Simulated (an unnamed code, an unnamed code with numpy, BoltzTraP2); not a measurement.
# Carriers in RbTlF2 (invented, alpha-NaFeO2 type), part 3 of 3

Aim: where do the bands of RbTlF2 (invented, alpha-NaFeO2 type) have their extrema, how heavy are electrons and holes, and what Seebeck coefficient follows?

unnamed code; DFT PBE, scalar-relativistic, plane waves, PAW.

So far. Step 5 (Bands over the whole zone): On this path the gap is indirect, 3.57 eV, with the valence top at H2 and the conduction bottom at T. The least direct gap is 3.88 eV. Step 8 (Curvature at the band edges): The refined gap is 3.562 eV, 44 meV under the value on the ground-state mesh, which misses an extremum. Spin–orbit coupling is left out, and with these heavy atoms it can move the edges and change the masses.

**9. Boltzmann transport at constant relaxation time**

Boltzmann transport with one relaxation time: doping only moves the chemical potential, and τ drops out of the Seebeck and Hall coefficients.

This step: DFT PBE, scalar-relativistic, plane waves, PAW (unnamed code with numpy post-processing).

This step gave:

```
hole density-of-states mass at 300 K     : 11.6 m_e, all valleys
electron density-of-states mass at 300 K : 0.491 m_e, all valleys; rough where light
gap used                                 : 3.562 eV
```

Rigid bands, constant relaxation time; rows that the mesh does not resolve are left out; y agrees with x. Transport, by row, the first 40 of 48 rows:

```tsv
T (K)	doping (cm^-3, + holes)	mu - E_VBM (eV)	S x (uV/K)	S z (uV/K)	sigma/tau x (1/(Ω m s))	sigma/tau z (1/(Ω m s))	kappa_e/tau x (W/(m K s))	kappa_e/tau z (W/(m K s))	S² sigma/tau x (W/(m K² s))	S² sigma/tau z (W/(m K² s))	R_H, B along z (cm³/C)	Lorenz number (1e-8 V²/K²)	conductivity mass (m_e)	minority/majority carriers	mean S with tau ~ 1/DOS (uV/K)
300	-1.00e21	3.968	-61.1	-31.1	4.85e19	3.18e19	3.52e14	2.22e14	1.81e11	3.07e10	-0.00566	2.4	0.657	2.10e-67	-12.5
300	-3.00e20	3.842	-72.7	-44.3	1.42e19	1.60e19	1.25e14	1.20e14	7.49e10	3.15e10	-0.0203	2.77	0.572	9.40e-65	27.9
300	-1.00e20	3.713	-71.6	-67.7	4.85e18	6.46e18	3.48e13	4.40e13	2.49e10	2.96e10	-0.0624	2.34	0.523	4.20e-62	-41.3
300	-3.00e19	3.623	-134.6	-132.7	1.48e18	2.02e18	9.33e12	1.24e13	2.68e10	3.56e10	-0.208	2.08	0.509	4.40e-60	-98
300	-1.00e19	3.576	-213	-212.3	4.99e17	6.82e17	2.95e12	3.94e12	2.26e10	3.07e10	-0.624	1.95	0.503	8.30e-59	-169.6
300	-3.00e18	3.538	-310.2	-310	1.51e17	2.06e17	8.65e11	1.15e12	1.45e10	1.98e10	-2.08	1.9	0.5	1.20e-57	-263.1
300	-1.00e18	3.508	-402.9	-402.8	5.03e16	6.86e16	2.86e11	3.81e11	8.17e9	1.11e10	-6.24	1.88	0.5	1.20e-56	-354.6
300	-1.00e17	3.447	-600.4	-600.4	5.04e15	6.87e15	2.85e10	3.80e10	1.82e9	2.48e9	-62.4	1.87	0.499	1.20e-54	-551.5
300	1.00e17	0.2378	976.1	961.3	8.57e14	2.18e14	3.47e9	7.68e8	8.16e8	2.01e8	45.5	1.33	4.38	1.20e-54	944.3
300	1.00e18	0.1782	777.7	762.9	8.57e15	2.18e15	3.47e10	7.68e9	5.18e9	1.27e9	4.55	1.33	4.38	1.20e-56	745.9
300	3.00e18	0.1498	683	668.2	2.57e16	6.53e15	1.04e11	2.30e10	1.20e10	2.91e9	1.52	1.33	4.38	1.40e-57	651.3
300	1.00e19	0.1186	579.3	564.5	8.56e16	2.17e16	3.47e11	7.68e10	2.87e10	6.93e9	0.454	1.33	4.38	1.20e-58	547.6
300	3.00e19	0.09	484.7	470	2.57e17	6.51e16	1.04e12	2.30e11	6.03e10	1.44e10	0.151	1.33	4.39	1.30e-59	453.1
300	1.00e20	0.0582	381.4	366.6	8.52e17	2.15e17	3.47e12	7.66e11	1.24e11	2.89e10	0.0449	1.34	4.41	1.20e-60	350.2
300	3.00e20	0.0279	287.8	273.1	2.52e18	6.32e17	1.04e13	2.28e12	2.09e11	4.71e10	0.0146	1.36	4.47	1.20e-61	257.8
300	1.00e21	-0.01	187.8	173.1	8.06e18	1.96e18	3.44e13	7.32e12	2.84e11	5.87e10	0.00391	1.4	4.67	8.40e-63	163
600	-1.00e21	3.951	-110.2	-58	4.79e19	2.95e19	6.77e14	3.81e14	5.82e11	9.93e10	-0.00563	2.31	0.675	1.60e-33	-8.8
600	-3.00e20	3.809	-142.4	-89	1.43e19	1.42e19	2.65e14	1.96e14	2.90e11	1.12e11	-0.0199	2.83	0.593	8.40e-32	-6.5
600	-1.00e20	3.688	-163.8	-133.1	4.82e18	5.89e18	8.95e13	7.67e13	1.29e11	1.04e11	-0.0615	2.75	0.545	2.60e-30	-74.9
600	-3.00e19	3.589	-233.8	-214.2	1.46e18	1.89e18	2.41e13	2.27e13	7.99e10	8.67e10	-0.207	2.45	0.527	5.90e-29	-160.9
600	-1.00e19	3.519	-318.5	-301.9	4.90e17	6.41e17	7.67e12	7.44e12	4.97e10	5.84e10	-0.621	2.34	0.522	6.80e-28	-247.9
600	-3.00e18	3.453	-418.7	-403.2	1.47e17	1.93e17	2.26e12	2.22e12	2.58e10	3.14e10	-2.07	2.3	0.52	8.20e-27	-348.6
600	-1.00e18	3.394	-512.3	-497.1	4.91e16	6.45e16	7.51e11	7.37e11	1.29e10	1.60e10	-6.21	2.29	0.519	7.60e-26	-442.3
600	-1.00e17	3.275	-710.3	-695.2	4.91e15	6.46e15	7.49e10	7.36e10	2.48e9	3.12e9	-62.1	2.29	0.519	7.70e-24	-640.3
600	1.00e17	0.5231	1029	1012	6.79e14	1.51e14	3.94e9	7.67e8	7.19e8	1.54e8	27.3	0.956	5.61	7.70e-24	1030
600	1.00e18	0.4041	830.9	813.6	6.79e15	1.51e15	3.94e10	7.67e9	4.69e9	9.98e8	2.73	0.956	5.61	7.70e-26	832.1
600	3.00e18	0.3472	736.3	718.9	2.04e16	4.52e15	1.18e11	2.30e10	1.10e10	2.34e9	0.91	0.956	5.61	8.60e-27	737.4
600	1.00e19	0.2849	632.5	615.1	6.78e16	1.51e16	3.94e11	7.67e10	2.71e10	5.70e9	0.273	0.957	5.61	7.70e-28	633.7
600	3.00e19	0.228	537.8	520.4	2.03e17	4.52e16	1.18e12	2.30e11	5.88e10	1.22e10	0.0905	0.957	5.61	8.50e-29	539.1
600	1.00e20	0.1651	434	416.6	6.76e17	1.50e17	3.94e12	7.67e11	1.27e11	2.60e10	0.0268	0.96	5.63	7.60e-30	435.7
600	3.00e20	0.1067	339.3	321.8	2.01e18	4.43e17	1.18e13	2.30e12	2.31e11	4.59e10	0.0086	0.969	5.68	8.20e-31	342.1
600	1.00e21	0.0385	235	217.3	6.50e18	1.40e18	3.94e13	7.65e12	3.59e11	6.63e10	0.00222	1	5.87	6.50e-32	242.1
900	-1.00e21	3.924	-146.5	-83.3	4.71e19	2.68e19	9.36e14	4.80e14	1.01e12	1.86e11	-0.0056	2.16	0.699	4.20e-22	-19.9
900	-3.00e20	3.764	-202.1	-131.6	1.42e19	1.21e19	3.66e14	2.23e14	5.82e11	2.09e11	-0.0195	2.61	0.625	1.10e-20	-45.5
900	-1.00e20	3.639	-254.4	-192.4	4.79e18	4.90e18	1.38e14	8.90e13	3.10e11	1.81e11	-0.0599	2.8	0.584	1.60e-19	-116.2
900	-3.00e19	3.524	-335.3	-280.6	1.44e18	1.59e18	4.23e13	2.80e13	1.62e11	1.25e11	-0.202	2.79	0.566	2.40e-18	-209.1
900	-1.00e19	3.432	-422.6	-370.5	4.83e17	5.42e17	1.41e13	9.44e12	8.62e10	7.44e10	-0.607	2.77	0.561	2.40e-17	-300
900	-3.00e18	3.336	-523.7	-472.5	1.45e17	1.64e17	4.23e12	2.84e12	3.97e10	3.66e10	-2.02	2.77	0.559	2.80e-16	-402.3
900	-1.00e18	3.249	-617.5	-566.7	4.83e16	5.48e16	1.41e12	9.48e11	1.84e10	1.76e10	-6.07	2.76	0.558	2.50e-15	-496.6
900	-1.00e17	3.071	-815.6	-764.9	4.83e15	5.48e15	1.41e11	9.48e10	3.21e9	3.21e9	-60.8	2.76	0.558	2.50e-13	-694.8
```

Mean of the diagonal. Table of Seebeck coefficient by p-type doping:

```tsv
p-type doping (cm^-3)	300 K (μV/K)	600 K (μV/K)	900 K (μV/K)
1.0e17	971	1024	1046
1.0e18	773	825	847
3.0e18	678	730	752
1.0e19	574	627	649
3.0e19	480	532	554
1.0e20	376	428	450
3.0e20	283	333	355
1.0e21	183	229	250
```

The density of states has structure finer than the step of the table below, so its rows give means over 0.25 eV, whole bins alone (the curve runs from -1.5 to 5.06 eV). Peaks (eV: height): -1.300: 27.9, -0.060: 6.65.

The density of states by energy, zero at the valence-band maximum; means over each step:

```tsv
energy (eV)	density of states (states/eV/cell)
-1.25	11.0
-1.00	0.00362
-0.75	0.186
-0.50	1.53
-0.25	3.58
0.00	2.71
0.25	0
0.50	0
0.75	0
1.00	0
1.25	0
1.50	0
1.75	0
2.00	0
2.25	0
2.50	0
2.75	0
3.00	0
3.25	0
3.50	0.00974
3.75	0.133
4.00	0.915
4.25	1.49
4.50	2.04
4.75	1.73
```

Settings: bands on 18×18×18 points, 3243 star functions (5 a point), sums on 120×120×120; no shift of the gap.

The thermal density-of-states mass of electrons, 0.49 mₑ, agrees with 0.49 mₑ from the curvature and the valley count.

**10. BoltzTraP2**

A public code on the same bands checks the own sums.

This step: DFT PBE, scalar-relativistic, plane waves, PAW; rigid bands, constant relaxation time (BoltzTraP2 26.3.1).

Launch:

```
$ btp2 -vv -n 2 interpolate -m 10 -e -0.14 -E 0.14 boltztrap.boltztrap
$ btp2 -vv -n 2 integrate interpolation.bt2 200:900:200
```

Numbers of over 12 decimals in the logs are rounded to 6 here.

Log:

```text
[... loader messages cut ...]
INFO    │ successfully loaded a VASP calculation
INFO    │ Fermi energy: 0.190244
INFO    │ Number of independent second-order linear response tensors: 2
INFO    │ Nvalence (before BANDANA) = 36.0
INFO    │ BANDANA output
INFO    │ 12 0.047515 0.072090 True
INFO    │ 13 0.057288 0.072202 True
INFO    │ 14 0.059494 0.073444 True
INFO    │ 15 0.069390 0.078756 True
INFO    │ 16 0.072095 0.078975 True
INFO    │ 17 0.091909 0.124717 True
INFO    │ 18 0.255768 0.318148 True
INFO    │ 19 0.309038 0.396486 True
INFO    │ Nvalence (after BANDANA chops off low and high lying bands) = 12.0
INFO    │ there are 580 irreducible k points in the input
INFO    │ 5800 irreducible k points have been requested
INFO    │ 12 unique rotations
INFO    │ 69600 total k points in the sphere
INFO    │ 6047 irreducible k points have been generated
INFO    │ the interpolation took 1.87 s
INFO    │ about to save the results to <dir>
INFO    │ saving the results took 0.276 s
INFO    │ successfully loaded a BT2 calculation
INFO    │ Fermi energy: 0.190244
INFO    │ sucessfully loaded interpolation.bt2
INFO    │ rebuilding the bands took 2.45 s
INFO    │ computing the DOS took 1.29 s
INFO    │ smoothing the DOS took 0.000713 s
INFO    │ Temperatures: [200. 400. 600. 800.]
INFO    │ Fermi level from DFT: 0.190244
INFO    │ Refined Fermi level: 0.190298
INFO    │ Intrinsic chemical potential for each T: [0.19029753 0.19029753 0.19029753 0.19029753]
INFO    │ Chemical potentials: [0.0707968  0.07111336 0.07142992 0.07174648 0.07206303 0.07237959
INFO    │  ...
INFO    │ computing the FD moments took 0.419 s
INFO    │ trace output file: interpolation.trace
INFO    │ conductivity/seebeck output file: interpolation.condtens
INFO    │ Hall coefficient output file: interpolation.halltens
INFO    │ JSON output file: interpolation.btj
```

It took 9.9 s on 2 threads of Intel Xeon Platinum 8488C (Sapphire Rapids), shared host; peak memory 0.99 GiB; 13 s of CPU time.

Resolved: 1.6 or more steps of the interpolation mesh to the thermal or Fermi wavevector, and some 400 points in the thermal shell; interpolated between the rows of .condtens and .halltens to the stated doping; y agrees with x. Transport, by row, the first 40 of 48 rows:

```tsv
T (K)	doping (cm^-3, + holes)	mu - E_VBM (eV)	S x (uV/K)	S z (uV/K)	sigma/tau x (1/(Ω m s))	sigma/tau z (1/(Ω m s))	kappa_e/tau x (W/(m K s))	kappa_e/tau z (W/(m K s))	R_H xyz, B along z (cm³/C)	resolved by the mesh
200	-1.00e21	3.972	-42.2	-21.8	4.86e19	3.25e19	2.36e14	1.53e14	-0.00567	yes
200	-3.00e20	3.85	-51.9	-29.4	1.41e19	1.66e19	7.83e13	8.20e13	-0.0204	yes
200	-1.00e20	3.716	-45.5	-48.1	4.85e18	6.49e18	2.31e13	3.05e13	-0.0627	yes
200	-3.00e19	3.63	-98.4	-96.4	1.50e18	2.07e18	6.47e12	8.73e12	-0.206	yes
200	-1.00e19	3.589	-167.1	-168.8	5.03e17	6.90e17	2.05e12	2.75e12	-0.623	no
200	-1.00e18	3.538	-349	-353.7	5.06e16	6.78e16	1.97e11	2.59e11	-6.29	yes
200	1.00e18	0.109	734.9	721.3	9.45e15	2.57e15	2.94e10	7.33e9	5.29	yes
200	1.00e19	0.0692	536.6	523	9.44e16	2.56e16	2.95e11	7.34e10	0.529	yes
200	3.00e19	0.0501	442.2	428.6	2.83e17	7.67e16	8.86e11	2.20e11	0.176	yes
200	1.00e20	0.0285	339.4	325.9	9.38e17	2.53e17	2.96e12	7.36e11	0.0523	yes
200	3.00e20	0.0071	247.4	234.2	2.77e18	7.34e17	8.95e12	2.21e12	0.017	yes
200	1.00e21	-0.0217	152.8	141.3	8.76e18	2.22e18	2.99e13	7.17e12	0.00459	yes
400	-1.00e21	3.964	-79.2	-40.6	4.83e19	3.11e19	4.65e14	2.81e14	-0.00565	yes
400	-3.00e20	3.832	-96.5	-58.8	1.42e19	1.55e19	1.72e14	1.51e14	-0.0201	yes
400	-1.00e20	3.708	-99.3	-90.3	4.83e18	6.36e18	5.03e13	5.67e13	-0.0623	yes
400	-3.00e19	3.615	-167.6	-163.1	1.48e18	2.01e18	1.28e13	1.60e13	-0.207	yes
400	-1.00e19	3.561	-250.8	-248	4.97e17	6.76e17	4.04e12	5.10e12	-0.621	yes
400	-1.00e18	3.474	-443.3	-441.7	4.99e16	6.77e16	3.94e11	4.97e11	-6.23	yes
400	1.00e18	0.2514	802.5	785.9	7.85e15	1.89e15	3.72e10	7.53e9	3.89	yes
400	1.00e19	0.172	604.1	587.6	7.85e16	1.89e16	3.73e11	7.55e10	0.389	yes
400	3.00e19	0.1339	509.5	492.9	2.35e17	5.67e16	1.12e12	2.26e11	0.129	yes
400	1.00e20	0.0918	405.9	389.3	7.81e17	1.88e17	3.73e12	7.53e11	0.0384	yes
400	3.00e20	0.0522	311.7	295	2.32e18	5.53e17	1.12e13	2.24e12	0.0124	yes
400	1.00e21	0.0044	209.3	192.3	7.45e18	1.73e18	3.70e13	7.27e12	0.00331	yes
600	-1.00e21	3.951	-110.1	-58.1	4.79e19	2.95e19	6.77e14	3.81e14	-0.00563	yes
600	-3.00e20	3.809	-142.5	-88.7	1.43e19	1.42e19	2.64e14	1.96e14	-0.0199	yes
600	-1.00e20	3.689	-163.9	-133.2	4.82e18	5.90e18	8.96e13	7.67e13	-0.0615	yes
600	-3.00e19	3.589	-233.9	-214.4	1.47e18	1.90e18	2.41e13	2.27e13	-0.206	yes
600	-1.00e19	3.52	-318.8	-302.3	4.91e17	6.43e17	7.67e12	7.42e12	-0.619	yes
600	-1.00e18	3.395	-512.6	-497.7	4.92e16	6.47e16	7.48e11	7.34e11	-6.2	yes
600	1.00e18	0.4041	830.8	813.4	6.78e15	1.51e15	3.94e10	7.64e9	2.73	yes
600	1.00e19	0.285	632.4	615	6.78e16	1.51e16	3.95e11	7.69e10	0.273	yes
600	3.00e19	0.228	537.7	520.3	2.03e17	4.52e16	1.18e12	2.31e11	0.0906	yes
600	1.00e20	0.1652	434	416.5	6.76e17	1.50e17	3.95e12	7.69e11	0.0268	yes
600	3.00e20	0.1067	339.2	321.6	2.01e18	4.43e17	1.18e13	2.30e12	0.00861	yes
600	1.00e21	0.0385	235	217.2	6.50e18	1.40e18	3.95e13	7.66e12	0.00222	yes
800	-1.00e21	3.934	-135.4	-75	4.74e19	2.77e19	8.59e14	4.53e14	-0.00561	yes
800	-3.00e20	3.78	-183.8	-117.6	1.43e19	1.28e19	3.38e14	2.18e14	-0.0196	yes
800	-1.00e20	3.658	-226.8	-173.6	4.80e18	5.25e18	1.25e14	8.70e13	-0.0604	yes
800	-3.00e19	3.549	-303.3	-259.7	1.45e18	1.70e18	3.72e13	2.70e13	-0.203	yes
```

Where its mesh resolves the carriers it lies within 1 µV/K of the own sums, in the mean over directions.

**11. Results**

| Item | Value |
| --- | --- |
| gap | 3.562 eV, indirect |
| valence-band maximum | k = (0.2, 0.5, 0.8) |
| conduction-band minimum | T |
| electron masses (mₑ) | 0.397, 0.542, 0.544 |
| hole masses (mₑ) | 2.08, 2.2, 7.84 |
| hole valleys | 6 |
| Seebeck coefficient at 300 K, n-type 1e19 cm⁻³ (x, y, z) | -213, -213, -212 µV/K |
| Seebeck coefficient at 300 K, p-type 1e19 cm⁻³ (x, y, z) | 579, 579, 564 µV/K |

**Reading.** RbTlF2 (invented, alpha-NaFeO2 type) has an indirect gap of 3.56 eV at this level, from k = (0.2, 0.5, 0.8) to T, with conductivity masses of 0.48 mₑ (from the curvature) for electrons and 2.8 mₑ for holes. At 1e20 cm⁻³ and 300 K the power factor over τ is larger for holes, by a factor of 3.5; equal relaxation times are assumed, which favours heavy bands. BoltzTraP2 and the finer own interpolation differ by 0 µV/K in the median over 12 shared points, 0 at most. Between 1e17 and 1e18 cm⁻³ the Seebeck coefficient of holes falls by 198 µV/K, the (k/e) ln 10 = 198 µV/K a decade of a non-degenerate gas. At 300 K and 1e18 cm⁻³ the holes give a Lorenz number of 1.33e-8 V²/K², against 1.86e-8 for one parabolic band: bands that are flat along one direction or narrow against kT pull it down (1.49e-8 in two dimensions). Holes this heavy tend to trap themselves as small polarons, for which band transport fails. Semilocal functionals usually give gaps that are too small, and light masses that are too light along with them. Spin–orbit coupling is left out, which can shift and split bands of the heavier elements. The structure was built on a prototype and is not known to exist; its stability against other structures was not tested. Heavy hole masses rest on level differences of a few meV, which the changing plane-wave count disturbs at this cutoff; they can be off by a quarter.

[Launcher and loader lines and one remark on files are left out of these logs.]

[Logs are printed without paths, hosts, clocks, repeated set-up lines and the standing remarks that a program may print on its own settings, such as how far it seeks lower states.]

[Hosts, paths, dates, database ids (printed as entryN), source tags and the programs' standing remarks are cut or masked in the printed files.]
